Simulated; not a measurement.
## B on Pt(100): change of the work function

Wanted: Δφ(θ) for B/Pt(100), starting from the hollow site.

Method: plane-wave DFT, PBE, built-in PAW, in the first sound run; inputs show where later runs differ.

### Step 1. Starting point

The cell holds 4 atoms: 4 Pt. Its edges and angles: a = 2.772 Å, b = 2.772 Å, c = 23.880 Å, α = 90.0°, β = 90.0°, γ = 90.0°. Vacuum lies along c.

### Step 2. The clean slab

The bare slab comes first, as the zero from which every change is counted. The two lowest layers are held at bulk places and the upper ones relax. The dipole correction removes the false field that a one-sided slab makes across the periodic vacuum, so each face gets a flat vacuum level of its own.

The input, input.yaml:

```yaml
crystal:
  lattice:
    - [2.7718585823, 0.0, 0.0]
    - [0.0, 2.7718585823, 0.0]
    - [0.0, 0.0, 23.88]
  atoms:
    - { symbol: Pt, position: [0.5, 0.5, 0.3768844221] }
    - { symbol: Pt, position: [0.0, 0.0, 0.458961474] }
    - { symbol: Pt, position: [0.5, 0.5, 0.541038526] }
    - { symbol: Pt, position: [0.0, 0.0, 0.6231155779] }
kpoints:
  mp_grid: { grid: [11, 11, 1] }
hamiltonian:
  xc: pbe
scf:
  occupations: { method: fermi_dirac, width: 0.1 }
  convergence: { dr2_threshold: 1.0e-08 }
efield:
  axis: 3
  dipole_correction: true
  ramp_position: 0.97
  ramp_width: 0.06
relax:
  f_tol: 0.02
  max_steps: 60
  constraints: [{ sites: [0, 1] }]
output:
  write_potential: true
  write_density: true
  volumetric_format: npy
```

Command:

```console
> dft run input.yaml --threads 4 --pin off --max-ram 12288MiB --backend cpu --events-out ev --progress --plain --runs-dir out
```

Numbers of over 12 decimals in the logs are rounded to 6 here.

The program printed:

```text
Engine: dft, aarch64-unknown-linux-gnu
Pseudopotentials: kind: paw
Pseudopotential: Pt, paw, valence charge 18, recommended cutoff 420 eV (normal), Pt.paw
Functional definition: PBE
  parameter kappa = 0.804
  parameter beta = 0.066725
  exchange = pbe_x(kappa = kappa, mu = beta*pi^2/3)
  correlation = pbe_c(beta = beta)
Crystal: 4 atoms, lattice volume = 183.475 Å³
Basis set: ecut = 420 eV, 3659 PW (Γ), exchange–correlation on 40×40×320 points (8 copies of the dense FFT grid, shifted against one another)
Bands: 44, of which v1, the nominal top of the filled ones, is band 36 counted from 1 (35 counted from 0)
Symmetry: 8 space group operations
k-points: 21 of 121
Non-local potential: Pt, projectors of the file, l = 0: 3, l = 1: 2, l = 2: 2, l = 3: 1
PAW form: soft (Blöchl's): semilocal exchange-correlation on the pseudo side does not see the compensation charge
PAW one-centre angular grid: Pt, 590 points (default); XC on 64 Gauss nodes
Initial density: superposition of atomic densities (neutral atoms: chi_scale 0, normalization atom), corrected by the library's trained network
Initial wavefunctions: pseudopotential atomic-orbital guess
Functional: x = pbe(κ = 0.804, μ = 0.219515), c = pbe(β = 0.066725)
SCF iter   1: F=—  HF=-50090.448892 eV  |F-HF|=—  |Δ(HF+E_count)|=         —  Δρ=7.64e-3  dr2=5.63e-1  ethr=1.77e-3  p=0.000 e·Å  D=1.04e-13 V/Å  ΔV_dip=-0.00 eV  dr2_dipole=2.03e-7  V_vac-E_F(+/−)=5.20/5.20 eV  ⟨swp⟩=8.1  Hψ=4193  notcnv=0  defer=7
efield: sawtooth ramp at fractional position 0.9700 (set: `efield.ramp_position`, or a place that a band, a saddle search or an elastic batch's reference lends), width 0.0600; the density the first Hamiltonian is built on has a dipole p = 0.000 e·Å; the dipole correction subtracts the counter field D = 1.04e-13 V/Å, which shifts the + side's vacuum level by -0.00 eV against the − side's; the planar-averaged density in the ramp window peaks in size at 3.8e-6 e/Å³
preconditioner: auto → LDOS  [metal: Δε(μ)=0.027 eV  Ē_g=7.419 eV  σ=0.100 eV  W_gap=0.07  n_scr=36 (ndim 8)  ℏωp=17.3 eV  f_vac=0.607  D(μ)=6.83/eV (n_scr^D=54)  β→1.0]
SCF iter   2: F=—  HF=-50090.434066 eV  |F-HF|=—  |Δ(HF+E_count)|=   1.48e-2  Δρ=5.14e-3  dr2=8.78e-2  ethr=7.81e-4  p=0.000 e·Å  D=7.48e-6 V/Å  ΔV_dip=-0.00 eV  dr2_dipole=1.27e-7  V_vac-E_F(+/−)=5.66/5.66 eV  ⟨swp⟩=2.5  Hψ=1298  notcnv=0  defer=18
SCF iter   3: F=—  HF=-50090.426782 eV  |F-HF|=—  |Δ(HF+E_count)|=   7.28e-3  Δρ=1.87e-3  dr2=6.56e-2  ethr=1.22e-4  p=-0.000 e·Å  D=-1.55e-6 V/Å  ΔV_dip=0.00 eV  dr2_dipole=2.74e-8  V_vac-E_F(+/−)=5.54/5.54 eV  ⟨swp⟩=2.0  Hψ=1450  notcnv=0  defer=18
SCF iter   4: F=—  HF=-50090.422574 eV  |F-HF|=—  |Δ(HF+E_count)|=   4.21e-3  Δρ=7.21e-4  dr2=1.55e-3  ethr=9.11e-5  p=-0.000 e·Å  D=-2.41e-7 V/Å  ΔV_dip=0.00 eV  dr2_dipole=2.39e-9  V_vac-E_F(+/−)=5.66/5.66 eV  ⟨swp⟩=2.1  Hψ=1146  notcnv=0  defer=18
SCF iter   5: F=—  HF=-50090.422668 eV  |F-HF|=—  |Δ(HF+E_count)|=   9.41e-5  Δρ=2.63e-4  dr2=1.27e-4  ethr=2.15e-6  p=0.000 e·Å  D=2.83e-7 V/Å  ΔV_dip=-0.00 eV  dr2_dipole=1.13e-10  V_vac-E_F(+/−)=5.64/5.64 eV  ⟨swp⟩=2.3  Hψ=1458  notcnv=0  defer=18
SCF iter   6: F=—  HF=-50090.422699 eV  |F-HF|=—  |Δ(HF+E_count)|=   3.04e-5  Δρ=6.53e-5  dr2=1.86e-5  ethr=1.76e-7  p=0.000 e·Å  D=1.38e-7 V/Å  ΔV_dip=-0.00 eV  dr2_dipole=9.04e-15  V_vac-E_F(+/−)=5.64/5.64 eV  ⟨swp⟩=2.1  Hψ=1387  notcnv=0  defer=18
SCF iter   7: F=—  HF=-50090.422714 eV  |F-HF|=—  |Δ(HF+E_count)|=   1.55e-5  Δρ=2.13e-5  dr2=6.23e-7  ethr=2.59e-8  p=0.000 e·Å  D=6.32e-8 V/Å  ΔV_dip=-0.00 eV  dr2_dipole=2.23e-12  V_vac-E_F(+/−)=5.64/5.64 eV  ⟨swp⟩=2.1  Hψ=1349  notcnv=0  defer=18
SCF iter   8: F=—  HF=-50090.422716 eV  |F-HF|=—  |Δ(HF+E_count)|=   2.07e-6  Δρ=5.50e-6  dr2=1.26e-7  ethr=8.65e-10  p=0.000 e·Å  D=2.19e-8 V/Å  ΔV_dip=-0.00 eV  dr2_dipole=1.26e-12  V_vac-E_F(+/−)=5.64/5.64 eV  ⟨swp⟩=2.8  Hψ=1696  notcnv=0  defer=18
SCF iter   9: F=-50090.422716 eV  HF=-50090.422716 eV  |F-HF|=6.97e-9  |Δ(HF+E_count)|=   4.64e-8  Δρ=1.32e-6  dr2=4.66e-9  ethr=1.39e-11  p=0.000 e·Å  D=1.71e-8 V/Å  ΔV_dip=-0.00 eV  dr2_dipole=3.74e-13  V_vac-E_F(+/−)=5.64/5.64 eV  ⟨swp⟩=8.6  Hψ=7138  notcnv=0
SCF 1 converged in 9 iterations: F = -50090.422716 eV  dr2 = 4.66e-9
  greatest PAW one-centre occupation: 1.000 electrons in one spin orbital (limit 2), on the Pt atom at site 1 (counted from 0), in its partial waves of l = 0
relax step   1: F+E_penalty+E_count = -50090.42271640 eV  Δ(F+E_penalty+E_count) = +0.000e0 eV  max|allowed force component| = 2.324e-1 eV/Å  Δτ_max = 0.0000 Å  (9 SCF iters, accepted)
Initial density: handed on by an earlier stage of this run
Initial wavefunctions: those handed on with the density
iter 1 solved again at ethr=1.18e-4 eV; its pass at ethr=3.10e-3 eV (dr2=8.51e-2 eV) is discarded
SCF iter   1: F=—  HF=-50090.430781 eV  |F-HF|=—  |Δ(HF+E_count)|=         —  Δρ=6.55e-3  dr2=1.01e-1  ethr=1.18e-4  p=0.000 e·Å  D=1.40e-7 V/Å  ΔV_dip=-0.00 eV  dr2_dipole=1.74e-2  V_vac-E_F(+/−)=5.67/5.67 eV  ⟨swp⟩=2.0  Hψ=3680  notcnv=0  defer=18
efield: sawtooth ramp at fractional position 0.9700 (set: `efield.ramp_position`, or a place that a band, a saddle search or an elastic batch's reference lends), width 0.0600; the density the first Hamiltonian is built on has a dipole p = 0.000 e·Å; the dipole correction subtracts the counter field D = 1.40e-7 V/Å, which shifts the + side's vacuum level by -0.00 eV against the − side's; the planar-averaged density in the ramp window peaks in size at 4.1e-7 e/Å³
eigensolver tolerance schedule calibrated: the retry pair's looser diagonalisation under-reported the residual by θ = 0.15 (0.11/decade); ethr = c·dr2/N_el runs at the constant in force after the calibration composes with the one it found (an armed cap, an earlier calibration), c = 8.6e-2
preconditioner: auto → LDOS  [metal: Δε(μ)=0.009 eV  Ē_g=7.434 eV  σ=0.100 eV  W_gap=0.02  n_scr=36 (ndim 8)  ℏωp=17.3 eV  f_vac=0.603  D(μ)=7.17/eV (n_scr^D=64)  β→1.0]
SCF iter   2: F=—  HF=-50090.429153 eV  |F-HF|=—  |Δ(HF+E_count)|=   1.63e-3  Δρ=2.81e-3  dr2=3.69e-2  ethr=1.18e-4  p=0.004 e·Å  D=4.03e-3 V/Å  ΔV_dip=-0.10 eV  dr2_dipole=6.92e-3  V_vac-E_F(+/−)=5.56/5.66 eV  ⟨swp⟩=2.0  Hψ=1573  notcnv=0  defer=18
SCF iter   3: F=—  HF=-50090.422929 eV  |F-HF|=—  |Δ(HF+E_count)|=   6.22e-3  Δρ=1.05e-3  dr2=5.54e-3  ethr=4.39e-5  p=-0.001 e·Å  D=-1.10e-3 V/Å  ΔV_dip=0.03 eV  dr2_dipole=5.26e-5  V_vac-E_F(+/−)=5.69/5.66 eV  ⟨swp⟩=2.2  Hψ=1571  notcnv=0  defer=18
[...]
SCF iter   9: F=—  HF=-50090.422167 eV  |F-HF|=—  |Δ(HF+E_count)|=   2.67e-7  Δρ=3.60e-6  dr2=5.89e-8  ethr=3.66e-10  p=-0.000 e·Å  D=-1.75e-4 V/Å  ΔV_dip=0.00 eV  dr2_dipole=1.77e-11  V_vac-E_F(+/−)=5.66/5.66 eV  ⟨swp⟩=2.1  Hψ=1307  notcnv=0  defer=18
SCF iter  10: F=—  HF=-50090.422167 eV  |F-HF|=—  |Δ(HF+E_count)|=   6.77e-8  Δρ=1.83e-6  dr2=1.93e-8  ethr=7.00e-11  p=-0.000 e·Å  D=-1.72e-4 V/Å  ΔV_dip=0.00 eV  dr2_dipole=4.49e-10  V_vac-E_F(+/−)=5.66/5.66 eV  ⟨swp⟩=2.0  Hψ=1191  notcnv=0  defer=18
SCF iter  11: F=-50090.422167 eV  HF=-50090.422167 eV  |F-HF|=1.67e-9  |Δ(HF+E_count)|=   1.49e-8  Δρ=7.54e-7  dr2=4.15e-9  ethr=1.19e-11  p=-0.000 e·Å  D=-1.71e-4 V/Å  ΔV_dip=0.00 eV  dr2_dipole=2.11e-12  V_vac-E_F(+/−)=5.66/5.66 eV  ⟨swp⟩=9.6  Hψ=6150  notcnv=0
SCF 2 converged in 11 iterations: F = -50090.422167 eV  dr2 = 4.15e-9
relax step   2: F+E_penalty+E_count = -50090.42216709 eV  Δ(F+E_penalty+E_count) = +5.493e-4 eV  max|allowed force component| = 1.978e-1 eV/Å  Δτ_max = 0.1037 Å  (11 SCF iters, rejected (line search))
SCF iter   1: F=—  HF=-50090.433352 eV  |F-HF|=—  |Δ(HF+E_count)|=         —  Δρ=3.81e-3  dr2=5.84e-2  ethr=4.24e-4  p=-0.000 e·Å  D=-1.71e-4 V/Å  ΔV_dip=0.00 eV  dr2_dipole=1.43e-2  V_vac-E_F(+/−)=5.64/5.63 eV  ⟨swp⟩=4.8  Hψ=2245  notcnv=0  defer=18
efield: sawtooth ramp at fractional position 0.9700 (set: `efield.ramp_position`, or a place that a band, a saddle search or an elastic batch's reference lends), width 0.0600; the density the first Hamiltonian is built on has a dipole p = -0.000 e·Å; the dipole correction subtracts the counter field D = -1.71e-4 V/Å, which shifts the + side's vacuum level by +0.00 eV against the − side's; the planar-averaged density in the ramp window peaks in size at 4.2e-7 e/Å³
preconditioner: auto → LDOS  [metal: Δε(μ)=0.027 eV  Ē_g=7.444 eV  σ=0.100 eV  W_gap=0.07  n_scr=36 (ndim 8)  ℏωp=17.3 eV  f_vac=0.605  D(μ)=7.00/eV (n_scr^D=62)  β→1.0]
SCF iter   2: F=—  HF=-50090.431016 eV  |F-HF|=—  |Δ(HF+E_count)|=   2.34e-3  Δρ=1.54e-3  dr2=1.03e-2  ethr=8.11e-5  p=-0.002 e·Å  D=-1.94e-3 V/Å  ΔV_dip=0.05 eV  dr2_dipole=1.85e-3  V_vac-E_F(+/−)=5.69/5.65 eV  ⟨swp⟩=2.0  Hψ=1544  notcnv=0  defer=18
SCF iter   3: F=—  HF=-50090.429589 eV  |F-HF|=—  |Δ(HF+E_count)|=   1.43e-3  Δρ=7.99e-4  dr2=3.53e-3  ethr=1.43e-5  p=0.001 e·Å  D=1.23e-3 V/Å  ΔV_dip=-0.03 eV  dr2_dipole=3.13e-5  V_vac-E_F(+/−)=5.61/5.64 eV  ⟨swp⟩=2.2  Hψ=1527  notcnv=0  defer=18
SCF iter   4: F=—  HF=-50090.429107 eV  |F-HF|=—  |Δ(HF+E_count)|=   4.82e-4  Δρ=3.02e-4  dr2=4.19e-4  ethr=4.90e-6  p=0.000 e·Å  D=4.36e-4 V/Å  ΔV_dip=-0.01 eV  dr2_dipole=1.66e-5  V_vac-E_F(+/−)=5.64/5.65 eV  ⟨swp⟩=2.1  Hψ=1232  notcnv=0  defer=18
SCF iter   5: F=—  HF=-50090.429039 eV  |F-HF|=—  |Δ(HF+E_count)|=   6.80e-5  Δρ=9.19e-5  dr2=7.67e-5  ethr=5.82e-7  p=0.000 e·Å  D=8.06e-5 V/Å  ΔV_dip=-0.00 eV  dr2_dipole=5.74e-7  V_vac-E_F(+/−)=5.64/5.65 eV  ⟨swp⟩=2.2  Hψ=1364  notcnv=0  defer=18
SCF iter   6: F=—  HF=-50090.429012 eV  |F-HF|=—  |Δ(HF+E_count)|=   2.67e-5  Δρ=3.21e-5  dr2=1.07e-5  ethr=1.07e-7  p=-0.000 e·Å  D=-5.63e-5 V/Å  ΔV_dip=0.00 eV  dr2_dipole=3.64e-8  V_vac-E_F(+/−)=5.65/5.65 eV  ⟨swp⟩=2.1  Hψ=1342  notcnv=0  defer=18
SCF iter   7: F=—  HF=-50090.429012 eV  |F-HF|=—  |Δ(HF+E_count)|=   4.71e-7  Δρ=1.56e-5  dr2=8.73e-7  ethr=1.48e-8  p=-0.000 e·Å  D=-7.32e-5 V/Å  ΔV_dip=0.00 eV  dr2_dipole=3.29e-10  V_vac-E_F(+/−)=5.65/5.65 eV  ⟨swp⟩=1.4  Hψ=919  notcnv=0  defer=18
SCF iter   8: F=—  HF=-50090.429032 eV  |F-HF|=—  |Δ(HF+E_count)|=   1.94e-5  Δρ=4.54e-6  dr2=6.60e-8  ethr=1.21e-9  p=-0.000 e·Å  D=-8.09e-5 V/Å  ΔV_dip=0.00 eV  dr2_dipole=1.61e-10  V_vac-E_F(+/−)=5.65/5.65 eV  ⟨swp⟩=2.0  Hψ=1370  notcnv=0  defer=18
SCF iter   9: F=—  HF=-50090.429032 eV  |F-HF|=—  |Δ(HF+E_count)|=   1.15e-7  Δρ=1.95e-6  dr2=1.74e-8  ethr=1.39e-11  p=-0.000 e·Å  D=-7.68e-5 V/Å  ΔV_dip=0.00 eV  dr2_dipole=1.78e-10  V_vac-E_F(+/−)=5.65/5.65 eV  ⟨swp⟩=10.1  Hψ=6659  notcnv=0
SCF iter  10: F=-50090.429032 eV  HF=-50090.429032 eV  |F-HF|=2.98e-9  |Δ(HF+E_count)|=   2.74e-8  Δρ=1.09e-6  dr2=4.69e-9  ethr=1.39e-11  p=-0.000 e·Å  D=-7.39e-5 V/Å  ΔV_dip=0.00 eV  dr2_dipole=4.71e-12  V_vac-E_F(+/−)=5.65/5.65 eV  ⟨swp⟩=9.4  Hψ=6153  notcnv=0
SCF 3 converged in 10 iterations: F = -50090.429032 eV  dr2 = 4.69e-9
relax step   3: F+E_penalty+E_count = -50090.42903198 eV  Δ(F+E_penalty+E_count) = -6.316e-3 eV  max|allowed force component| = 1.714e-2 eV/Å  Δτ_max = 0.0464 Å  (10 SCF iters, accepted)
NSCF: frozen V_eff on 21 k-points
the band table was solved once a step of the walk had ended and its energy, with any forces and stress, was formed, with the checks that follow a solve (5068 applications of the Hamiltonian). They found nothing against the state; the energy, forces and stress were not computed again (output.eigenvalues in the input reference)
WARN: The output density's exchange-correlation potential varies sharply where the density is thin. Do not read a vacuum level from v_tot or v_xc, or from such a field of the output density. On a cell that repeats whose density bears no net charge and no dipole along the vacuum's axis use v_es (v_loc + v_h of the components); under efield.dipole_correction with no amplitude use v_es + v_field, which holds any externa [...]
SCF converged after 10 iterations
Free energy (F): -50090.429032 eV
Harris-Foulkes:  -50090.429032 eV  (|F-HF|=2.98e-9)
Internal energy: -50090.203629 eV  (E = F + TS)
E sigma→0 (E₀):  -50090.316330 eV
Entropy (-TS):   -0.225403 eV (-56.351 meV/atom)
Fermi energy:    3.859681 eV
Dipole field:    D = -0.000077 V/Å  (p = -0.000078 e·Å, saw-weighted, corrected)
Work function:   Φ+ = 5.6472 eV   Φ− = 5.6454 eV
Levels:          The Fermi level and band energies are counted from a zero that moves with the ramp; work functions are not
--- Per-component energies (eV) ---
  E_band       = -1889.364607
  E_kinetic    = 2546.886277
  E_local      = -116657.120293  (includes V_loc(G=0)·N_el)
  E_nonlocal   = 801.008558
  E_hartree    = 56890.720716
  E_xc         = -1043.935505
  E_vxc        = -1206.864901  (∫ρ·V_xc dr)
  E_paw        = -37816.430335  (= ΣΔE_a)
  E_vpaw       = -1154.716464  (= ΣTr[D̂ρ^β])
  E_aug_tail   = 0.000803  (compensation charges beyond the density's cutoff)
  E_efield     = 0.000000  (sawtooth field / dipole correction)
  E_vefield    = 0.000118  (∫n·V_field dr)
  E_ewald      = 45188.666151
  E_smearing   = -0.225403  (= −TS)
  E_closure    = -0.000000  (closes the sum)
  Σ components = -50090.429032   (vs F -50090.429032, Δ=0.00e0)
--- Forces (eV/Å), atoms counted from 1 ---
  atom   1  Pt     0.00000000     0.00000000    -0.05154491
  atom   2  Pt     0.00000000     0.00000000     0.03404897
  atom   3  Pt     0.00000000     0.00000000     0.01713604
  atom   4  Pt     0.00000000     0.00000000     0.00034841
  max |Σ_I F_I| component: 1.15e-5 eV/Å
--- Band table (eV; the first three rows and the last of 21) ---
  k-point 0: bands = [... 32 lower, 3.1306, 3.2089, 3.2089, 3.8309, 4.0077, 4.1226, 4.1226, 4.1303, ... 4 higher]
  k-point 1: bands = [... 32 lower, 2.7026, 2.7277, 3.4875, 3.5424, 3.6289, 3.8812, 4.1895, 4.7900, ... 4 higher]
  k-point 2: bands = [... 32 lower, 2.4314, 2.4819, 3.3391, 3.3798, 3.5032, 3.8620, 4.1610, 5.7973, ... 4 higher]
  k-point 20: bands = [... 32 lower, 4.0945, 4.2427, 4.6812, 4.7772, 6.5819, 7.7308, 9.0363, 10.3194, ... 4 higher]
--- Relaxed structure (3 steps of the walk, 2 accepted, 0 SCFs on fresh bases) ---
  F+E_penalty+E_count = -50090.42903198 eV   max|allowed force component| = 1.714e-2 eV/Å
  atoms:
    - { symbol: Pt, position: [0.5, 0.5, 0.3768844221] }
    - { symbol: Pt, position: [0.0, 0.0, 0.458961474] }
    - { symbol: Pt, position: [0.5, 0.5, 0.542666] }
    - { symbol: Pt, position: [0, 0.0, 0.625060] }
```

Wall time 12 s (4 threads of Arm Neoverse V2, shared host); peak memory 0.51 GiB.

Step by step:

| step | energy less that of the first step (eV) | largest force component (eV/Å) |
| --- | --- | --- |
| 1 | 0.0000 | 0.2324 |
| 2 | 0.0005 | 0.1978 |
| 3 | -0.0063 | 0.0171 |

Relaxation step 2 was tried and not accepted.

The run keeps the 8 symmetry operations that it works with, so distortions that break them were not tested.

The atoms that moved most (Å):

| atom | dx | dy | dz | length |
| --- | --- | --- | --- | --- |
| Pt4 | 0.000 | 0.000 | 0.046 | 0.046 |
| Pt3 | 0.000 | 0.000 | 0.039 | 0.039 |

Numbers from this step:

- energy at zero smearing: -50090.3163 eV
- work function, upper face: 5.647 eV
- dipole along the normal: -7.80e-5 e·Å

Running mean over 1.96 Å of the planar mean; the ramp of the sawtooth is left out. Electron's electrostatic potential energy less the Fermi level against z:

| z (Å) | electron's electrostatic potential energy less the Fermi level (eV) |
| --- | --- |
| 3 | 5.65 |
| 4 | 5.65 |
| 5 | 5.64 |
| 6 | 5.60 |
| 7 | 4.95 |
| 8 | -3.04 |
| 9 | -11.3 |
| 10 | -12.0 |
| 11 | -12.1 |
| 12 | -11.8 |
| 13 | -12.1 |
| 14 | -11.9 |
| 15 | -11.1 |
| 16 | -2.09 |
| 17 | 5.08 |
| 18 | 5.61 |
| 19 | 5.65 |
| 20 | 5.65 |

The relaxation took 3 steps and lowered the energy by 0.0063 eV; the largest force on the free atoms ends at 0.017 eV/Å.

The work function of the upper face is 5.65 eV.

(Continued in part 2 of 5.)

[Logs are printed without paths, hosts, clocks, repeated set-up lines and the standing remarks that a program may print on its own settings, such as how far it seeks lower states.]

[Hosts, paths, dates, database ids (printed as entryN), source tags and the programs' standing remarks are cut or masked in the printed files.]

[Maps of the electrostatic potential energy from the program leave out the sawtooth potential of an applied field or a dipole correction, so their vacuum need not be flat; planar profiles and work functions include it.]
